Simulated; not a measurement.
# Simulated STM of 1T-PtSSe, 2 layers, AB, part 2 of 4

What would an STM show on 1T-PtSSe, 2 layers, AB at several biases?

Plane-wave DFT, LDA, built-in PAW (the session's first sound run).

So far. Step 2 (Relaxing the slab): The lattice constant a goes from 3.660 to 3.593 Å.

### Step 3. Band densities for the images

This step: plane-wave DFT, LDA, built-in PAW; Tersoff-Hamann images.

In the Tersoff-Hamann model the current follows the density of the states between the Fermi level and the bias, at the tip's place. That density is a faint tail, so the mesh is dense, empty bands are added and converged tightly, and narrow windows give the spectrum.

The cell differs from the one that the last finished run ended in (c 45.595 → 24.946 Å).

input.yaml

```yaml
crystal:
  lattice:
    - [3.5934547687, 0.0, 0.0]
    - [-1.7967273843, 3.112023117, 0.0]
    - [0.0, 0.0, 24.9460753805]
  atoms:
    - { symbol: Se, position: [0.6666666667, 0.3333333333, 0.3407349601] }
    - { symbol: Pt, position: [0.0, 0.0, 0.3938104337] }
    - { symbol: S, position: [0.3333333333, 0.6666666667, 0.4414728052] }
    - { symbol: Se, position: [0.0, 0.0, 0.5586719227] }
    - { symbol: Pt, position: [0.3333333333, 0.6666666667, 0.6116514011] }
    - { symbol: S, position: [0.6666666667, 0.3333333333, 0.6592650399] }
kpoints:
  mp_grid: { grid: [18, 18, 1] }
hamiltonian:
  xc: lda
scf:
  occupations: { method: fermi_dirac, width: 0.05 }
  convergence: { dr2_threshold: 1.0e-09 }
  n_extra_bands: 13
efield:
  axis: 3
  dipole_correction: true
  ramp_position: 0.97
  ramp_width: 0.06
output:
  band_densities:
    - { e_range: [-0.8, 0] }
    - { e_range: [-2.0, 0] }
    - { e_range: [-3.0, 0] }
    - { e_range: [0, 0.8] }
    - { e_range: [0, 2.0] }
    - { e_range: [0, 3.0] }
    - { e_range: [-3.0, -2.8] }
    - { e_range: [-2.8, -2.6] }
    - { e_range: [-2.6, -2.4] }
    - { e_range: [-2.4, -2.2] }
    - { e_range: [-2.2, -2.0] }
    - { e_range: [-2.0, -1.8] }
    - { e_range: [-1.8, -1.6] }
    - { e_range: [-1.6, -1.4] }
    - { e_range: [-1.4, -1.2] }
    - { e_range: [-1.2, -1.0] }
    - { e_range: [-1.0, -0.8] }
    - { e_range: [-0.8, -0.6] }
    - { e_range: [-0.6, -0.4] }
    - { e_range: [-0.4, -0.2] }
    - { e_range: [-0.2, 0.0] }
    - { e_range: [0.0, 0.2] }
    - { e_range: [0.2, 0.4] }
    - { e_range: [0.4, 0.6] }
    - { e_range: [0.6, 0.8] }
    - { e_range: [0.8, 1.0] }
    - { e_range: [1.0, 1.2] }
    - { e_range: [1.2, 1.4] }
    - { e_range: [1.4, 1.6] }
    - { e_range: [1.6, 1.8] }
    - { e_range: [1.8, 2.0] }
    - { e_range: [2.0, 2.2] }
    - { e_range: [2.2, 2.4] }
    - { e_range: [2.4, 2.6] }
    - { e_range: [2.6, 2.8] }
    - { e_range: [2.8, 3.0] }
  band_residual_tolerance: 0.0001
  dos: { projected: true, e_range: [-5, 4] }
  write_potential: true
  write_density: true
  volumetric_format: npy
```

Started as:

```bash
> dft run input.yaml --threads 4 --pin off --max-ram 6144MiB --backend cpu --events-out ev --progress --plain --runs-dir out
```

Numbers of over 12 decimals in the logs are rounded to 6 here.

Log:

```text
[...]
Crystal: 6 atoms, lattice volume = 278.970 Å³
Basis set: ecut = 420 eV, 5363 PW (Γ)
Bands: 53, of which v1, the nominal top of the filled ones, is band 40 counted from 1 (39 counted from 0)
Symmetry: 6 space group operations
[...]
k-points: 37 of 324 (time reversal used)
[...]
SCF iter   1: F=—  HF=-36997.705126 eV  |F-HF|=—  |Δ(HF+E_count)|=         —  Δρ=3.86e-3  dr2=5.04e-2  ethr=1.77e-3  p=-0.049 e·Å  D=-3.16e-2 V/Å  ΔV_dip=0.79 eV  dr2_dipole=1.07e-3  V_vac-E_F(+/−)=5.72/4.94 eV  ⟨swp⟩=9.2  Hψ=9265  notcnv=0  defer=75
efield: sawtooth ramp at fractional position 0.9700 (set: `efield.ramp_position`, or a place that a band, a saddle search or an elastic batch's reference lends), width 0.0600; the density the first Hamiltonian is built on has a dipole p = -0.049 e·Å; the dipole correction subtracts the counter field D = -3.16e-2 V/Å, which shifts the + side's vacuum level by +0.79 eV against the − side's; the planar-averaged density in the ramp window peaks in size at 1.4e-5 e/Å³
[...]
SCF iter   2: F=—  HF=-36997.702713 eV  |F-HF|=—  |Δ(HF+E_count)|=   2.41e-3  Δρ=2.05e-3  dr2=2.13e-2  ethr=6.30e-5  p=-0.061 e·Å  D=-3.93e-2 V/Å  ΔV_dip=0.98 eV  dr2_dipole=1.27e-3  V_vac-E_F(+/−)=5.86/4.88 eV  ⟨swp⟩=2.4  Hψ=3502  notcnv=0  defer=220
[...]
SCF iter  12: F=-36997.700292 eV  HF=-36997.700292 eV  |F-HF|=3.42e-10  |Δ(HF+E_count)|=  9.90e-10  Δρ=2.77e-7  dr2=5.15e-10  ethr=1.25e-12  p=-0.071 e·Å  D=-4.63e-2 V/Å  ΔV_dip=1.15 eV  dr2_dipole=5.17e-11  V_vac-E_F(+/−)=5.89/4.74 eV  ⟨swp⟩=22.6  Hψ=9035  notcnv=0
SCF 1 converged in 12 iterations: F = -36997.700292 eV  dr2 = 5.15e-10
[...]
SCF converged after 12 iterations
Free energy (F): -36997.700292 eV
[...]
Internal energy: -36997.700233 eV  (E = F + TS)
E sigma→0 (E₀):  -36997.700262 eV
Entropy (-TS):   -0.000060 eV (-0.010 meV/atom)
Fermi energy:    1.812746 eV
Dipole field:    D = -0.046263 V/Å  (p = -0.071323 e·Å, saw-weighted, corrected)
Work function:   Φ+ = 5.8921 eV   Φ− = 4.7380 eV
Levels:          The Fermi level and band energies are counted from a zero that moves with the ramp; work functions are not
[...]
--- Band table (eV; the first three rows and the last of 37) ---
  k-point 0: bands = [... 36 lower, 0.5381, 1.0280, 1.0298, 1.0298, 3.8995, 3.8995, 4.3903, 4.3903, ... 9 higher]
  k-point 1: bands = [... 36 lower, 0.5504, 1.0426, 1.0520, 1.2021, 3.6360, 3.8349, 4.1382, 4.3299, ... 9 higher]
  k-point 2: bands = [... 36 lower, 0.5652, 1.0588, 1.1259, 1.3947, 3.0798, 3.6008, 3.6797, 4.1837, ... 9 higher]
  k-point 36: bands = [... 36 lower, -0.3503, -0.0432, 0.1490, 0.4028, 2.3681, 2.4861, 3.2142, 3.3562, ... 9 higher]
--- Band densities, each state counted as filled ---
  window                                       electrons  max residual (eV)  cut levels
  e_range: [-0.8, 0]                            1.351852             4.1e-6           0
  e_range: [-2, 0]                              7.222222             4.1e-6           0
  e_range: [-3, 0]                             12.592593             4.1e-6           0
  e_range: [0, 0.8]                             1.246914             4.5e-5           0
  e_range: [0, 2]                               6.790123             5.0e-5           0
  e_range: [0, 3]                               8.000000             5.0e-5           0
  e_range: [-3, -2.8]                           1.679012             3.3e-6           0
  e_range: [-2.8, -2.6]                         0.962963             3.4e-6           0
  e_range: [-2.6, -2.4]                         0.950617             3.7e-6           0
  e_range: [-2.4, -2.2]                         0.895062             3.6e-6           0
  e_range: [-2.2, -2]                           0.882716             4.0e-6           0
  e_range: [-2, -1.8]                           1.234568             4.1e-6           0
  e_range: [-1.8, -1.6]                         1.345679             4.1e-6           0
  e_range: [-1.6, -1.4]                         1.166667             4.1e-6           0
  e_range: [-1.4, -1.2]                         0.901235             4.1e-6           0
  e_range: [-1.2, -1]                           0.629630             4.0e-6           0
  e_range: [-1, -0.8]                           0.592593             3.9e-6           0
  e_range: [-0.8, -0.6]                         0.981481             4.1e-6           0
  e_range: [-0.6, -0.4]                         0.296296             3.6e-6           0
  e_range: [-0.4, -0.2]                         0.074074             2.3e-6           0
  e_range: [-0.2, 0]                            0.000000                  -           0
  e_range: [0, 0.2]                             0.000000                  -           0
  e_range: [0.2, 0.4]                           0.000000                  -           0
  e_range: [0.4, 0.6]                           0.641975             3.7e-5           0
  e_range: [0.6, 0.8]                           0.604938             4.5e-5           0
  e_range: [0.8, 1]                             0.555556             3.6e-5           0
  e_range: [1, 1.2]                             0.851852             4.6e-5           0
  e_range: [1.2, 1.4]                           1.148148             4.6e-5           0
  e_range: [1.4, 1.6]                           1.191358             5.0e-5           0
  e_range: [1.6, 1.8]                           0.907407             2.5e-5           0
  e_range: [1.8, 2]                             0.888889             2.2e-5           0
  e_range: [2, 2.2]                             0.845679             3.7e-5           0
  e_range: [2.2, 2.4]                           0.314815             1.5e-5           0
  e_range: [2.4, 2.6]                           0.049383             1.3e-5           0
  e_range: [2.6, 2.8]                           0.000000                  -           0
  e_range: [2.8, 3]                             0.000000                  -           0
```

Run time: 17 s. Hardware: 4 threads of Arm Neoverse V2, shared host; peak memory 0.96 GiB; 66 s of CPU time.

This step gave:

```
dipole along the normal        : -0.07132 e·Å
decay constant at -0.8 V       : 1.333 Å⁻¹
decay constant at -2 V         : 1.393 Å⁻¹
decay constant at -3 V         : 1.406 Å⁻¹
decay constant at +0.8 V       : 1.298 Å⁻¹
decay constant at +2 V         : 1.247 Å⁻¹
decay constant at +3 V         : 1.249 Å⁻¹
step between the vacuum levels : 1.154 eV
```

Tip height over the top atom over a1 and a2. Constant current at the density 1.282e-05 e/Å^3, sample bias +0.8 V.

Ten even steps from '_' (2.85 Å) to '@' (3.10 Å):
```
++++++++++++++++++++++++++++++++++++++++++++++++++
++++++++++============================++++++++++++
++++++========------------------========++++++++++
++++++====----::::::::::::::::----====++++++++++++
++++====----::::..........::::----====++++++****++
++++====--::....________....::--====++++**********
++++==--::::..__________..::::--==++++************
++++==--::..____________..::--==++++****######****
++++==--::..__________..::--==++++**############**
++++==--::..________..::--==++++**####%%%%%%####**
**++==--::..______..::--==++****##%%%%%%%%%%%%##**
**++==--::........::--==++****##%%%%%%@@%%%%%%##**
**++==--::::..::::--==++****##%%%%@@@@@@@@%%%%##**
**++==--::::::::--==++****##%%%%@@@@@@@@@@%%%%##**
++++==----------==++++**##%%%%@@@@@@@@@@@@%%%%##**
++++====----====++++**##%%%%@@@@@@@@@@@@@@%%%%##**
++++==========++++**##%%%%@@@@@@@@@@@@@@@@%%%%##**
++++========++++**####%%%%@@@@@@@@@@@@@@%%%%####**
++++++==++++++****##%%%%@@@@@@@@@@@@@@@@%%%%##****
++++++++++++****####%%%%%%@@@@@@@@@@%%%%%%####****
++++++++++++****####%%%%%%%%%%%%%%%%%%%%####****++
++++++++++******######%%%%%%%%%%%%%%######******++
++++++++++********####################********++++
++++++++++++******************************++++++++
++++++++++++++++++++++********++++++++++++++++++++
```
Columns: a1 from 0 to 0.96; rows upwards: a2 from 0 to 0.96.

Tip height over the top atom over a1 and a2. Constant current at the density 9.838e-05 e/Å^3, sample bias -0.8 V.

Ten even steps from '_' (2.86 Å) to '@' (3.15 Å):
```
........::::------==============------::::........
........::::::--------------------::::::..........
......::::::::::::::::::::::::::::::::::..........
::::::::::........................::::::::::::::::
::::::::..........................::::::::--------
----::::......____________......::::--------------
==----::....______________....::----==============
==----::....____________....::----==++++++++++++++
====--::....__________....::--====++++********++++
++==--::....________....::--==++++****######****++
++==--::....______....::--==++****############****
++==--::....____....::--==++**####%%%%%%%%%%####**
++==--::..........::--==++**##%%%%%%@@@@%%%%%%##**
++==--::........::--==++**##%%%%@@@@@@@@@@%%%%##**
++==--::......::--==++**##%%%%@@@@@@@@@@@@%%%%##**
==----::....::----==++**##%%@@@@@@@@@@@@@@%%##**++
==--::::::::::--==++**##%%%%@@@@@@@@@@@@%%%%##**++
==--::::::::--==++++**##%%@@@@@@@@@@@@@@%%##**++++
--::::::::::--==++**####%%@@@@@@@@@@@@%%####**++==
::::....::::--==++**####%%%%@@@@@@%%%%####**++==--
::......::----==++**####%%%%%%%%%%%%####**++==----
........::----==++****####%%%%%%####****++==----::
........::----==++++****########****++++==----::..
........::----==++++++**********++++++==----::....
........::::--======++++++++++++======--::::......
```
Columns: a1 from 0 to 0.96; rows upwards: a2 from 0 to 0.96.

Tip height over the top atom over a1 and a2. Constant current at the density 1.664e-04 e/Å^3, sample bias -2 V.

Ten even steps from '_' (2.74 Å) to '@' (3.20 Å):
```
::::::::----======++++++++++++++======----::::::::
::::::::--------================--------::::::::::
::::::::::--------------------------::::::::::::::
------::::::::::::::::::::::::::::::::------------
--------::::::..............::::::--------========
====----::::....________....::::----==============
====----::....__________....::----====++++++++++++
++====--::..____________..::--====++++**********++
++++==--::..__________..::--==++++******####******
**++==--::..________..::--==++****##############**
**++==--::..______..::--==++****####%%%%%%%%####**
**++==--::........::--==++**####%%%%%%%%%%%%%%####
**++==--::......::--==++**####%%%%@@@@@@@@%%%%####
**++==--::::::::--==++**####%%@@@@@@@@@@@@@@%%####
**++==--::::::--==++****##%%@@@@@@@@@@@@@@@@%%##**
++==----::::----==++**##%%%%@@@@@@@@@@@@@@%%%%##**
++==----::----==++**####%%@@@@@@@@@@@@@@@@%%####**
====--::::--====++**##%%%%@@@@@@@@@@@@@@%%%%##**++
==----::----==++****##%%%%@@@@@@@@@@@@%%%%##****++
----::::----==++**####%%%%@@@@@@@@@@%%%%####**++==
--::::::--====++**####%%%%%%@@@@%%%%%%####**++====
::::::::--====++****####%%%%%%%%%%####****++====--
::::::::--====++****################****++====--::
::::::::--====++++******######******++++====--::::
::::::::----====++++************++++====----::::::
```
Columns: a1 from 0 to 0.96; rows upwards: a2 from 0 to 0.96.

Tip height over the top atom over a1 and a2. Constant current at the density 2.541e-06 e/Å^3, sample bias -2 V.

Ten even steps from '0' (4.43 Å) to '9' (4.58 Å):
```
2222233334444444333322222
2222223333333333332222222
2222222222222222222222222
2222222111111112222222333
3322211111011111222333333
3332211000000112233334443
4332110000000112334444444
4332110000001123344555554
4432110000011234455666655
5432100000012345566777665
5432110001123456677777766
5432110011234567788888776
5432111112345677889988776
5432111123456778999998776
5432212234567789999998776
4332222334567899999998765
4332223345678899999988765
4322223445678999999987654
3322233456778999999877654
3222233456778899988776543
2222234456778888887765443
2222334456677777776654433
2222334455667777665544332
2222333445566666554433322
2222233444555555444332222
```
Columns: a1 from 0 to 0.96; rows upwards: a2 from 0 to 0.96.

Density over a1 and a2. Constant height 4.5 Å over the top atom, sample bias -3 V.

Values in units of 1e-6 e/Å³, 12 rows by 16 columns, each cell a mean:
```
2.4 2.4 2.4 2.4 2.5 2.5 2.5 2.5 2.5 2.5 2.5 2.5 2.4 2.4 2.4 2.4
2.4 2.4 2.4 2.4 2.4 2.4 2.4 2.4 2.4 2.4 2.4 2.4 2.4 2.4 2.4 2.4
2.5 2.4 2.4 2.3 2.3 2.2 2.2 2.2 2.3 2.3 2.4 2.5 2.5 2.5 2.5 2.5
2.6 2.5 2.4 2.3 2.2 2.2 2.2 2.2 2.3 2.4 2.5 2.6 2.7 2.7 2.7 2.7
2.6 2.5 2.4 2.3 2.2 2.2 2.2 2.3 2.5 2.6 2.7 2.8 2.9 2.9 2.8 2.8
2.7 2.5 2.4 2.3 2.3 2.3 2.4 2.5 2.7 2.8 3.0 3.1 3.1 3.1 3.0 2.8
2.6 2.5 2.4 2.3 2.3 2.4 2.5 2.7 2.9 3.1 3.2 3.2 3.2 3.1 3.0 2.8
2.6 2.5 2.4 2.4 2.4 2.6 2.7 2.9 3.1 3.2 3.3 3.3 3.2 3.1 2.9 2.8
2.5 2.4 2.4 2.4 2.5 2.7 2.8 3.0 3.1 3.2 3.3 3.2 3.1 3.0 2.8 2.7
2.4 2.4 2.4 2.5 2.6 2.7 2.9 3.0 3.1 3.2 3.2 3.1 3.0 2.8 2.7 2.6
2.4 2.4 2.4 2.5 2.6 2.7 2.8 2.9 3.0 3.0 2.9 2.9 2.8 2.6 2.5 2.4
2.4 2.4 2.4 2.5 2.6 2.6 2.7 2.7 2.8 2.7 2.7 2.6 2.6 2.5 2.4 2.4
```
Columns: a1 from 0 to 0.96; rows upwards: a2 from 0 to 0.96.

The local density of states 4 A over the top atom by energy, zero at the Fermi level of the run, which the smearing sets inside the gap; values in e/(Å³ eV):

| energy (eV) | mean over the cell | over S (atom 6) | over Pt (atom 5) | over Se (atom 4) |
| --- | --- | --- | --- | --- |
| -2.90 | 5.8e-7 | 8.0e-7 | 4.9e-7 | 4.6e-7 |
| -2.70 | 2.6e-7 | 4.8e-7 | 1.4e-7 | 1.7e-7 |
| -2.50 | 2.5e-7 | 4.4e-7 | 1.6e-7 | 1.6e-7 |
| -2.30 | 2.9e-7 | 5.8e-7 | 1.4e-7 | 1.7e-7 |
| -1.90 | 2.1e-6 | 3.9e-6 | 1.1e-6 | 1.6e-6 |
| -1.70 | 1.7e-6 | 2.8e-6 | 1.2e-6 | 1.3e-6 |
| -1.50 | 2.5e-6 | 4.4e-6 | 1.2e-6 | 2.0e-6 |
| -1.30 | 1.8e-6 | 3.4e-6 | 1.0e-6 | 1.2e-6 |
| -1.10 | 2.8e-6 | 5.5e-6 | 1.1e-6 | 2.0e-6 |
| -0.90 | 4.9e-6 | 7.8e-6 | 3.2e-6 | 3.9e-6 |
| -0.50 | 3.3e-6 | 4.3e-6 | 2.7e-6 | 3.0e-6 |
| -0.30 | 1.8e-7 | 2.4e-7 | 1.5e-7 | 1.5e-7 |
| -0.10 | 0 | 0 | 0 | 0 |
| 0.10 | 0 | 0 | 0 | 0 |
| 0.30 | 0 | 0 | 0 | 0 |
| 0.50 | 2.6e-6 | 2.9e-6 | 2.2e-6 | 2.8e-6 |
| 0.90 | 2.5e-6 | 3.3e-6 | 1.9e-6 | 2.3e-6 |
| 1.10 | 1.3e-5 | 1.3e-5 | 1.2e-5 | 1.3e-5 |
| 1.30 | 1.8e-5 | 1.8e-5 | 1.6e-5 | 1.8e-5 |
| 1.50 | 1.3e-5 | 1.5e-5 | 1.2e-5 | 1.3e-5 |
| 1.70 | 9.2e-6 | 1.0e-5 | 8.2e-6 | 8.9e-6 |
| 1.90 | 9.3e-6 | 1.3e-5 | 9.0e-6 | 5.5e-6 |
| 2.30 | 5.1e-7 | 5.4e-7 | 4.7e-7 | 3.9e-7 |
| 2.50 | 3.9e-9 | 1.6e-10 | 2.8e-11 | 1.3e-17 |
| 2.70 | 0 | 0 | 0 | 0 |
| 2.90 | 0 | 0 | 0 | 0 |

States from 0 to 0.8 eV. The planar mean of the window's density by height over the top atom:

| height over the top atom (Å) | planar mean of the window's density (e/Å³) |
| --- | --- |
| 1.50 | 5.0e-4 |
| 1.75 | 2.8e-4 |
| 2.00 | 1.5e-4 |
| 2.25 | 8.4e-5 |
| 2.50 | 4.5e-5 |
| 2.75 | 2.4e-5 |
| 3.00 | 1.3e-5 |
| 3.25 | 6.8e-6 |
| 3.50 | 3.6e-6 |
| 3.75 | 1.9e-6 |
| 4.00 | 9.7e-7 |
| 4.25 | 5.1e-7 |
| 4.50 | 2.6e-7 |
| 4.75 | 1.4e-7 |
| 5.00 | 7.1e-8 |
| 5.25 | 3.7e-8 |
| 5.50 | 1.9e-8 |
| 5.75 | 1.0e-8 |
| 6.00 | 5.2e-9 |
| 6.25 | 2.7e-9 |
| 6.50 | 1.4e-9 |
| 6.75 | 6.8e-10 |

(Continued in part 3 of 4.)

[Logs are printed without paths, hosts, clocks, repeated set-up lines and the standing remarks that a program may print on its own settings, such as how far it seeks lower states.]

[Hosts, paths, dates, database ids (printed as entryN), source tags and the programs' standing remarks are cut or masked in the printed files.]
